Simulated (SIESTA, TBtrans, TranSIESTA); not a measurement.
# Sn chain with one H atom in line: electron transport, part 2 of 4

Wanted: T(E) and the current-voltage curve of Sn chain with one H atom in line. The current runs along the third cell vector; the first and last atoms are layers of the leads.

SIESTA 5.4.2, TranSIESTA 5.4.2 and TBtrans 5.4.2; PBE, numerical atomic orbitals (SZP), PseudoDojo norm-conserving files converted to PSML; Green functions with half-infinite leads (the session's first sound run).

So far. Step 2 (One principal layer of the lead): SIESTA lists orbital radii in bohr. The longest on the lead's atoms, 7.45 bohr, is 3.94 Å, so two such orbitals overlap up to 7.88 Å; the nearest atoms of layers two apart are 11.00 Å apart. The projectors of the pseudopotentials let the Hamiltonian reach a little farther than the overlap. Step 3 (The junction at zero bias): The open region is not held to a fixed charge; it ends 0.0019 electron under neutrality, which is small.

## (4) Transmission at zero bias

This step: PBE, numerical atomic orbitals (SZP), PseudoDojo norm-conserving files converted to PSML; open system by non-equilibrium Green functions (TBtrans 5.4.2).

With the Hamiltonian fixed, the transmission follows on an energy grid along the real axis; no further self-consistency is needed.

File TBT.fdf:

```
TS.Voltage 0 eV
%block TBT.k
  1 0 0 0.0
  0 1 0 0.0
  0 0 1 0.0
%endblock TBT.k
%block TBT.Contour.line
  from -2.0125 eV to 2.0125 eV
  delta 0.025 eV
  method mid-rule
%endblock TBT.Contour.line
TBT.T.Bulk true
TBT.DOS.Gf true
TBT.T.Eig 3
TBT.Elecs.Eta 0.0001 eV
TBT.DOS.A true
TBT.Current.Orb true
%include DEV.fdf
```

On the command line:

```bash
$ OMP_NUM_THREADS=1 mpirun -n 2 tbtrans TBT.fdf > main.tbt0.out
```

What it wrote:

```text
[set-up: chosen lines alone; mixer, timer, moment and ruler lines and repeats of a warning are left out throughout]
                           *  WELCOME TO TBtrans  *
reinit: Reading from file TBT.fdf
reinit: System Label: DEV
tbt: Number of transport k-points = 1
tbt: Electronic temperature (reference)             =  300.0000 K
tbt: No applied bias
tbt:           >> Electrodes <<
tbt: >> Left
tbt:   Chemical shift                               =    0.000000 eV
tbt:   Electronic temperature                       =  300.000000 K
tbt:   Electrode self-energy imaginary Eta          =  0.1000E-03 eV
tbt: >> Right
tbt:   Chemical shift                               =    0.000000 eV
tbt:   Electronic temperature                       =  300.000000 K
tbt:   Electrode self-energy imaginary Eta          =  0.1000E-03 eV
ts:              >> TBtrans contour <<
 Left principal cell is perfect!
 Right principal cell is perfect!
Region (5): [A]-device
  [ 4 -- 8 ]
  [ 1 -- 3 ]
  [ 4 -- 5 ]
  [ 9 -- 11 ]
  [ 7 -- 8 ]
Region (2): [TRI] device region
tbt: [memory] sum of electrode and sparse: 471.094 kB
tbt: Estimated file size of DEV.TBT.nc: 2.120 MB
[...]
Currents (ensure entire Fermi function window):
Left -> Right, V [V] / I [A]:  0.00000     V /  0.00000     A
Left -> Right, V [V] / P [W]:  0.00000     V /  0.00000     W
```

Elapsed: 1.5 s, on 2 MPI ranks of Arm Neoverse V2, shared host; peak memory 0.18 GiB.

Numbers from this step:

```yaml
transmission_at_the_fermi_level: 2.848
open_channels_of_the_lead: 2.999
conductance: 2.848 G₀
thermopower: 0.2711 μV/K
```

One spin. Transmission against energy, zero at the Fermi level:

```csv
energy (eV),transmission
-2.000,0.792
-1.800,0.830
-1.600,0.857
-1.400,0.877
-1.200,0.893
-1.000,0.906
-0.800,1.61
-0.600,2.81
-0.400,2.86
-0.300,2.87
-0.200,2.86
0.000,2.85
0.200,2.82
0.400,2.79
0.600,2.76
0.800,2.72
1.000,2.69
1.200,2.66
1.400,2.63
1.600,2.60
1.800,2.57
2.000,2.53
```

Mulliken DOS an atom, one spin over height of the atomic layer and energy from the Fermi level.

Values in states/eV, 22 rows by 5 columns, each cell a mean:
```
0.49 0.38 0.04 0.38 0.49
0.45 0.39 0.04 0.39 0.45
0.41 0.41 0.04 0.41 0.41
0.38 0.42 0.04 0.42 0.38
0.35 0.44 0.04 0.44 0.35
0.33 0.46 0.04 0.46 0.33
0.32 0.49 0.05 0.49 0.32
0.32 0.51 0.05 0.51 0.32
0.34 0.54 0.05 0.54 0.34
0.37 0.58 0.05 0.58 0.37
0.43 0.62 0.06 0.62 0.43
0.51 0.68 0.07 0.68 0.51
0.62 0.77 0.08 0.77 0.62
0.80 0.94 0.09 0.94 0.80
1.22 1.33 0.13 1.33 1.22
0.87 0.86 0.09 0.86 0.87
0.07 0.06 0.02 0.06 0.07
0.07 0.06 0.02 0.06 0.07
0.07 0.06 0.02 0.06 0.07
0.07 0.06 0.02 0.06 0.07
0.07 0.06 0.02 0.06 0.07
0.07 0.06 0.02 0.06 0.07
```
Columns: height of the atomic layer (Å) from 9.62 to 18.4 (not evenly spaced); rows upwards: energy from the Fermi level (eV) from -2 to 2.

One spin. Open channels of the lead against energy, zero at the Fermi level:

```csv
energy (eV),open channels of the lead
-2.000,1.000
-1.900,1.000
-1.800,1.000
-1.700,1.000
-1.600,1.000
-1.500,1.000
-1.400,1.000
-1.300,1.000
-1.200,1.000
-1.100,1.000
-1.000,1.000
-0.900,1.000
-0.800,2.99
-0.700,3.00
-0.600,3.00
-0.500,3.00
-0.400,3.00
-0.300,3.00
-0.200,3.00
-0.100,3.00
0.000,3.00
0.100,3.00
0.200,3.00
0.300,3.00
0.400,3.00
0.500,3.00
0.600,3.00
0.700,3.00
0.800,3.00
0.900,3.00
1.000,3.00
1.100,3.00
1.200,3.00
1.300,3.00
1.400,3.00
1.500,3.00
1.600,3.00
1.700,3.00
1.800,3.00
1.900,3.00
2.000,3.00
```

One spin; device region. Table of density of states, device by energy, zero at the Fermi level; read off at these points:

```csv
energy (eV),"density of states, device (states/eV)"
-2.0,0.297
-1.9,0.299
-1.8,0.299
-1.7,0.300
-1.6,0.300
-1.5,0.300
-1.4,0.299
-1.3,0.299
-1.2,0.298
-1.1,0.297
-1.0,0.297
-0.9,0.296
-0.8,9.00
-0.7,6.15
-0.6,4.55
-0.5,3.74
-0.4,3.25
-0.3,2.90
-0.2,2.65
-0.1,2.45
0.0,2.29
0.1,2.15
0.2,2.03
0.3,1.93
0.4,1.85
0.5,1.79
0.6,1.73
0.7,1.69
0.8,1.66
0.9,1.64
1.0,1.63
1.1,1.62
1.2,1.63
1.3,1.64
1.4,1.65
1.5,1.67
1.6,1.69
1.7,1.71
1.8,1.74
1.9,1.77
2.0,1.80
```

The eigenchannel transmission by energy, zero at the Fermi level:

```csv
energy (eV),channel 1,channel 2,channel 3
-2.000,0.792,1.2e-11,1.2e-11
-1.800,0.830,1.2e-11,1.2e-11
-1.600,0.857,1.1e-11,1.1e-11
-1.400,0.877,9.8e-12,9.8e-12
-1.200,0.893,7.6e-12,7.6e-12
-1.000,0.906,2.2e-10,2.2e-10
-0.800,0.916,0.347,0.347
-0.600,0.944,0.944,0.925
-0.400,0.965,0.965,0.933
-0.200,0.962,0.962,0.939
0.000,0.952,0.952,0.945
0.200,0.950,0.937,0.937
0.400,0.954,0.919,0.919
0.600,0.958,0.900,0.900
0.800,0.962,0.881,0.881
1.000,0.965,0.863,0.863
1.200,0.968,0.846,0.846
1.400,0.971,0.830,0.830
1.600,0.973,0.814,0.814
1.800,0.976,0.797,0.797
2.000,0.978,0.778,0.778
```

The conductance is 2.85 G0. The largest eigenchannels at the Fermi level pass 0.95, 0.95 and 0.94. By hand: With G0 = 2e²/h = 77.48 µS, G = 2.85 × 77.48 µS = 221 µS, a resistance of 4.53 kΩ. The shot noise follows from the channels: F = ΣT(1 − T)/ΣT = 0.144 / 2.85 = 0.051.

## (5) The open system under bias, case first run, bias 0.2 V

This step: PBE, numerical atomic orbitals (SZP), PseudoDojo norm-conserving files converted to PSML; open system by non-equilibrium Green functions (TranSIESTA 5.4.2).

The lower lead's level is set to +0.1 eV and the upper one's to -0.1 eV. The run starts from the density of the voltage before, since a large jump in bias often fails to converge.

File DEV.fdf:

```
SystemLabel DEV
NumberOfAtoms 11
NumberOfSpecies 2
%block ChemicalSpeciesLabel
  1 50 Sn
  2 1 H
%endblock ChemicalSpeciesLabel
LatticeConstant 1.0 Ang
%block LatticeVectors
  9.000000 0.000000 0.000000
  0.000000 9.000000 0.000000
  0.000000 0.000000 27.976800
%endblock LatticeVectors
AtomicCoordinatesFormat Ang
%block AtomicCoordinatesAndAtomicSpecies
  4.500000 4.500000 1.375000 1
  4.500000 4.500000 4.125000 1
  4.500000 4.500000 6.875000 1
  4.500000 4.500000 9.625000 1
  4.500000 4.500000 12.375000 1
  4.500000 4.500000 13.988400 2
  4.500000 4.500000 15.601800 1
  4.500000 4.500000 18.351800 1
  4.500000 4.500000 21.101800 1
  4.500000 4.500000 23.851800 1
  4.500000 4.500000 26.601800 1
%endblock AtomicCoordinatesAndAtomicSpecies
XC.Functional GGA
XC.Authors PBE
PAO.BasisSize SZP
PAO.EnergyShift 0.01 Ry
PAO.SplitNorm 0.15
Mesh.Cutoff 250 Ry
ElectronicTemperature 300 K
Spin non-polarized
MaxSCFIterations 120
SCF.MustConverge true
SCF.DM.Tolerance 0.002
SCF.H.Tolerance 0.03 eV
TS.SCF.DM.Tolerance 0.0001
TS.SCF.H.Tolerance 3.675e-04 Ry
SCF.Mixer.Method Pulay
SCF.Mixer.Weight 0.1
SCF.Mixer.History 4
WriteMullikenPop 1
%block kgrid.MonkhorstPack
  1 0 0 0.0
  0 1 0 0.0
  0 0 6 0.0
%endblock kgrid.MonkhorstPack
%block TS.Elecs
  Left
  Right
%endblock TS.Elecs
%block TS.Elec.Left
  HS ELEC.TSHS
  DM-init bulk
  chemical-potential Left
  semi-inf-direction -A3
  electrode-position 1
  bulk true
  Eta 0.0001 eV
  Out-of-core true
  tbt.Out-of-core false
%endblock TS.Elec.Left
%block TS.Elec.Right
  HS ELEC.TSHS
  DM-init bulk
  chemical-potential Right
  semi-inf-direction +A3
  electrode-position end -1
  bulk true
  Eta 0.0001 eV
  Out-of-core true
  tbt.Out-of-core false
%endblock TS.Elec.Right
%block TS.ChemPots
  Left
  Right
%endblock TS.ChemPots
%block TS.ChemPot.Left
  mu V/2
  contour.eq
    begin
      C-Left
      T-Left
    end
%endblock TS.ChemPot.Left
%block TS.Contour.C-Left
  part circle
  from -50.0 eV + V/2 to -10 kT + V/2
  points 25
  method g-legendre
%endblock TS.Contour.C-Left
%block TS.Contour.T-Left
  part tail
  from prev to inf
  points 10
  method g-fermi
%endblock TS.Contour.T-Left
%block TS.ChemPot.Right
  mu -V/2
  contour.eq
    begin
      C-Right
      T-Right
    end
%endblock TS.ChemPot.Right
%block TS.Contour.C-Right
  part circle
  from -50.0 eV - V/2 to -10 kT - V/2
  points 25
  method g-legendre
%endblock TS.Contour.C-Right
%block TS.Contour.T-Right
  part tail
  from prev to inf
  points 10
  method g-fermi
%endblock TS.Contour.T-Right
TS.Elecs.Neglect.Principal true
TS.Contours.Eq.Pole 2.5 eV
%block TS.Contours.nEq
  neq
%endblock TS.Contours.nEq
%block TS.Contour.nEq.neq
  part line
  from -|V|/2 - 5 kT to |V|/2 + 5 kT
  delta 0.02 eV
  method mid-rule
%endblock TS.Contour.nEq.neq
SaveElectrostaticPotential true
DM.UseSaveDM true
SolutionMethod transiesta
TS.Voltage 0.2 eV
TS.SCF.dQ.Converge false
TS.Contours.nEq.Eta 0.005 eV
```

On the command line:

```bash
$ OMP_NUM_THREADS=1 mpirun -n 2 siesta DEV.fdf > main.scf0.2.out
```

What it wrote:

```text
[set-up: chosen lines alone; mixer, timer, moment and ruler lines and repeats of a warning are left out throughout]
                           *  WELCOME TO SIESTA  *
reinit: Reading from file DEV.fdf
reinit: System Label: DEV
Semicore shell(s) with 10 electrons included in the valence for Sn
# WARNING: This information might be incomplete!
siesta: System type = chain
initatomlists: Number of atoms, orbitals, and projectors:     11   144   185
redata: Spin configuration                          = none
redata: Mesh Cutoff                                 =   250.0000 Ry
redata: Max. number of SCF Iter                     =      120
Total number of electrons:   141.000000
siesta: k-grid: Number of k-points = 4
ts: Voltage                                         =    0.2000 Volts
ts: Electronic temperature                          =  300.000000 K
ts: Solution method                                 =    BTD
ts:           >> Electrodes <<
ts: >> Left
ts:   Semi-infinite direction for electrode         = negative wrt. E3
ts:   Chemical shift                                =    0.100000 eV
ts:   Electronic temperature                        =  300.000000 K
ts:   Bulk H, S in electrode region                 =    T
ts: >> Right
ts:   Semi-infinite direction for electrode         = positive wrt. E3
ts:   Chemical shift                                =   -0.100000 eV
ts:   Electronic temperature                        =  300.000000 K
ts:   Bulk H, S in electrode region                 =    T
ts:            >> Residual contour <<
ts:    Number of poles                              =   16
ts:    Number of poles                              =   16
ts:          >> Equilibrium contour <<
ts:         >> non-Equilibrium contour <<
 Left principal cell is perfect!
 Right principal cell is perfect!
Attempting to read DM, EDM from TSDE file... Succeeded...
                     *  WELCOME TO TRANSIESTA  *
InitMesh: MESH = 90 x 90 x 270 = 2187000
InitMesh: Mesh cutoff (required, used) =   250.000   257.415 Ry
[...]
transiesta: Charge distribution, target =    141.00000
Total charge                  [Q]  :    140.99849
Device                        [D]  :     56.15949
Left                          [E1] :    41.12907
Left                 / device [C1] :     0.85497
Right                         [E2] :    41.12907
Right                / device [C2] :     0.85497
Other                         [O]  :      0.87093
Excess charge                [dQ]  : -1.51329E-03
ts-q:         D        E1        C1        E2        C2         dQ
ts-q:    56.143    41.129     0.851    41.129     0.852 -0.250E-01
[...]
iscf     Eharris(eV)        E_KS(eV)     FreeEng(eV)     dDmax    Ef(eV) dHmax(eV)
ts-scf:    1   -25451.967733   -25452.121755   -25452.121755  0.019701 -4.339124  0.206354
ts-q:    56.192    41.129     0.853    41.129     0.855  0.291E-01
ts-scf:    2   -25452.650960   -25452.387858   -25452.387858  0.006756 -4.339124  0.244162
ts-q:    56.160    41.129     0.852    41.129     0.854 -0.490E-02
ts-scf:    3   -25452.064220   -25452.228329   -25452.228329  0.003861 -4.339124  0.084146
ts-q:    56.162    41.129     0.850    41.129     0.856 -0.258E-02
ts-scf:    4   -25452.253544   -25452.240776   -25452.240776  0.001149 -4.339124  0.049911
ts-q:    56.161    41.129     0.848    41.129     0.859 -0.266E-02
ts-scf:    5   -25452.245037   -25452.242963   -25452.242963  0.002376 -4.339124  0.019893
ts-q:    56.161    41.129     0.847    41.129     0.860 -0.305E-02
ts-scf:    6   -25452.239321   -25452.241140   -25452.241140  0.000344 -4.339124  0.007202
ts-q:    56.161    41.129     0.847    41.129     0.860 -0.294E-02
ts-scf:    7   -25452.241729   -25452.241429   -25452.241429  0.000082 -4.339124  0.006349
ts-q:    56.161    41.129     0.847    41.129     0.860 -0.343E-02
ts-scf:    8   -25452.236023   -25452.238748   -25452.238748  0.000089 -4.339124  0.003932
SCF Convergence by DM+H criterion
max |DM_out - DM_in|         :     0.0000892400
max |H_out - H_in|      (eV) :     0.0039320706
     Q(TS) - Q(dev)          :    -0.0034281092
SCF cycle converged after 8 iterations
[...]
siesta: E_KS(eV) =           -21430.0254
[...]
Max    3.834336    constrained
[...]
Max    3.834336    constrained
[...]
transiesta: Charge distribution, target =    141.00000
Total charge                  [Q]  :    140.99657
Device                        [D]  :     56.16065
Left                          [E1] :    41.12907
Left                 / device [C1] :     0.84708
Right                         [E2] :    41.12907
Right                / device [C2] :     0.85977
Other                         [O]  :      0.87093
Excess charge                [dQ]  : -3.42811E-03
[...]
siesta: Final energy (eV):
siesta:  Band Struct. =   -2900.204439
siesta:       Kinetic =   12798.757785
siesta:       Hartree =   13749.035823
siesta:         Edftu =       0.000000
siesta:       Eso     =       0.000000
siesta:    Ext. field =       0.000000
siesta:         Exch. =   -5658.777060
siesta:         Corr. =    -335.127550
siesta:     Bulk bias =       0.000000
siesta:   Exch.-corr. =   -5993.904610
siesta:  Ion-electron =  -39783.113358
siesta:       Ion-ion =   -2200.801023
siesta:       Ekinion =       0.000000
siesta: D3 dispersion =       0.000000
siesta:         Total =  -21430.025384
ts:         E-dN  =      -0.019166
ts:     Band Stru =   -1178.583839
ts:       Kinetic =    5131.927494
ts:      Ion-elec =  -36138.496431
ts:         Total =  -25452.238748
siesta:         Fermi =      -4.339124
siesta: Atomic forces (eV/Ang):
siesta:      1    0.000000   -0.000000   -0.062057
siesta:      2    0.000000   -0.000000   -0.006884
siesta:      3   -0.000000    0.000000   -0.021469
siesta:      4    0.000000    0.000000    0.258337
siesta:      5   -0.000000   -0.000000   -3.834336
siesta:      6    0.000000   -0.000000    0.010405
siesta:      7    0.000000    0.000000    3.785221
siesta:      8   -0.000000   -0.000000   -0.401314
siesta:      9    0.000000   -0.000000    0.297089
siesta:     10    0.000000    0.000000    0.008500
siesta:     11   -0.000000    0.000000   -0.064121
siesta: ----------------------------------------
siesta:    Tot    0.000000    0.000000   -0.030629
[...]
WARNING: BASIS_ENTHALPY and BASIS_HARRIS_ENTHALPY files are deprecated. They will be removed in future releases.
[...]
Mulliken Atomic Populations:
Atom #   charge [q] valence [e]  Species
     1    -0.000006   14.000006  Sn
     2     0.000137   13.999863  Sn
     3     0.011793   13.988207  Sn
     4    -0.023825   14.023825  Sn
     5     0.375992   13.624008  Sn
     6    -0.724939    1.724939  H
     7     0.383939   13.616061  Sn
     8    -0.025247   14.025247  Sn
     9     0.005388   13.994612  Sn
    10     0.000201   13.999799  Sn
    11    -0.000006   14.000006  Sn
--------------------
 Total     0.003428
[...]
dhscf: Vacuum level (max, mean) =    0.144590    0.012208 eV
[...]
Job completed
Job completed
```

Wall time 13 s (2 MPI ranks); peak memory 0.67 GiB.

This step gave:

| Item | Value |
| --- | --- |
| excess charge of the open region | -0.00343 e |

Electrostatic, mean over the points within 1.5 Å of the atoms' projections. Table of potential energy less that at 0 V, bias 0.2 V by z:

z (Å), potential energy less that at 0 V, bias 0.2 V (eV) and a bar from the least value:
```
        0      0.100 ##############################
        1      0.094 #############################
        2      0.087 ############################
        3      0.081 ###########################
        4      0.076 ##########################
        5      0.072 ##########################
        6      0.073 ##########################
        7      0.080 ###########################
        8      0.062 ########################
        9      0.013 #################
       10      0.003 ###############
       11      0.013 #################
       12      0.018 #################
       13      0.010 ################
       14     -0.008 #############
       15     -0.022 ###########
       16     -0.025 ###########
       17     -0.018 ############
       18     -0.010 #############
       19     -0.023 ###########
       20     -0.072 ####
       21     -0.087 #
       22     -0.079 ##
       23     -0.076 ###
       24     -0.079 ##
       25     -0.083 ##
       26     -0.089 #
       27     -0.095
```

The open region is not held to a fixed charge; it ends 0.0034 electron under neutrality, which is small. Over a third of the bias falls in the electrode layers or within 2 Å of them; a longer scattering region was not tried.

## (6) Transmission and current under bias, case first run, bias 0.2 V

This step: PBE, numerical atomic orbitals (SZP), PseudoDojo norm-conserving files converted to PSML; open system by non-equilibrium Green functions (TBtrans 5.4.2).

The transmission is formed anew from the Hamiltonian under bias, and the current is its integral weighted by the difference of the leads' Fermi functions.

Edit TBT.fdf of step 4 so:

```diff
@@ -1,2 +1,2 @@
-TS.Voltage 0 eV
+TS.Voltage 0.2 eV
 %block TBT.k
```

On the command line:

```bash
$ OMP_NUM_THREADS=1 mpirun -n 2 tbtrans TBT.fdf > main.tbt0.2.out
```

What it wrote:

```text
[set-up: chosen lines alone; mixer, timer, moment and ruler lines and repeats of a warning are left out throughout]
                           *  WELCOME TO TBtrans  *
reinit: Reading from file TBT.fdf
reinit: System Label: DEV
tbt: Number of transport k-points = 1
tbt: Electronic temperature (reference)             =  300.0000 K
tbt: Voltage                                        =    0.2000 Volts
tbt:           >> Electrodes <<
tbt: >> Left
tbt:   Chemical shift                               =    0.100000 eV
tbt:   Electronic temperature                       =  300.000000 K
tbt:   Electrode self-energy imaginary Eta          =  0.1000E-03 eV
tbt: >> Right
tbt:   Chemical shift                               =   -0.100000 eV
tbt:   Electronic temperature                       =  300.000000 K
tbt:   Electrode self-energy imaginary Eta          =  0.1000E-03 eV
ts:              >> TBtrans contour <<
 Left principal cell is perfect!
 Right principal cell is perfect!
Region (5): [A]-device
  [ 4 -- 8 ]
  [ 1 -- 3 ]
  [ 4 -- 5 ]
  [ 9 -- 11 ]
  [ 7 -- 8 ]
Region (2): [TRI] device region
tbt: [memory] sum of electrode and sparse: 471.094 kB
tbt: Estimated file size of DEV.TBT.nc: 2.120 MB
[...]
Currents (ensure entire Fermi function window):
Left -> Right, V [V] / I [A]: 0.200000     V / 0.220186E-04 A
Left -> Right, V [V] / P [W]: 0.200000     V / -.220670E-05 W
```

Wall time 1.5 s (2 MPI ranks); peak memory 0.18 GiB.

Numbers from this step:

```
transmission at the Fermi level : 2.842
current                         : 4.40e-5 A, both spins
```

One spin; bias 0.2 V. Table of transmission by energy, zero at the mean Fermi level:

```csv
energy (eV),transmission
-2.000,0.790
-1.900,0.812
-1.800,0.829
-1.700,0.844
-1.600,0.857
-1.500,0.868
-1.400,0.877
-1.300,0.886
-1.200,0.893
-1.100,0.900
-1.000,0.906
-0.900,0.912
-0.800,0.917
-0.700,2.80
-0.675,2.91
-0.600,2.84
-0.500,2.84
-0.400,2.85
-0.300,2.86
-0.200,2.86
-0.100,2.85
0.000,2.84
0.100,2.83
0.200,2.82
0.300,2.80
0.400,2.79
0.500,2.77
0.600,2.76
0.700,2.74
0.800,2.72
0.900,2.71
1.000,2.69
1.100,2.68
1.200,2.66
1.300,2.65
1.400,2.63
1.500,2.62
1.600,2.60
1.700,2.58
1.800,2.57
1.900,2.55
2.000,2.53
```

The current is 44.0 μA for both spins, so I/V is 2.84 G0. TBtrans prints one spin, half of that. By hand: Landauer's sum over the window from -0.1 to 0.1 eV: T at five even points is 2.85, 2.85, 2.84, 2.84, 2.83, Simpson's rule gives a mean of 2.84, and I ≈ 77.48 µS × 2.84 × 0.2 V = 44.0 μA, with sharp Fermi edges.

(Continued in part 3 of 4.)

[Logs are printed without paths, hosts, clocks, repeated set-up lines and the standing remarks that a program may print on its own settings, such as how far it seeks lower states.]

[Hosts, paths, dates, database ids (printed as entryN), source tags and the programs' standing remarks are cut or masked in the printed files.]

[The hand estimate by Mott's formula is printed only where it lies within 25 % of the full integral.]
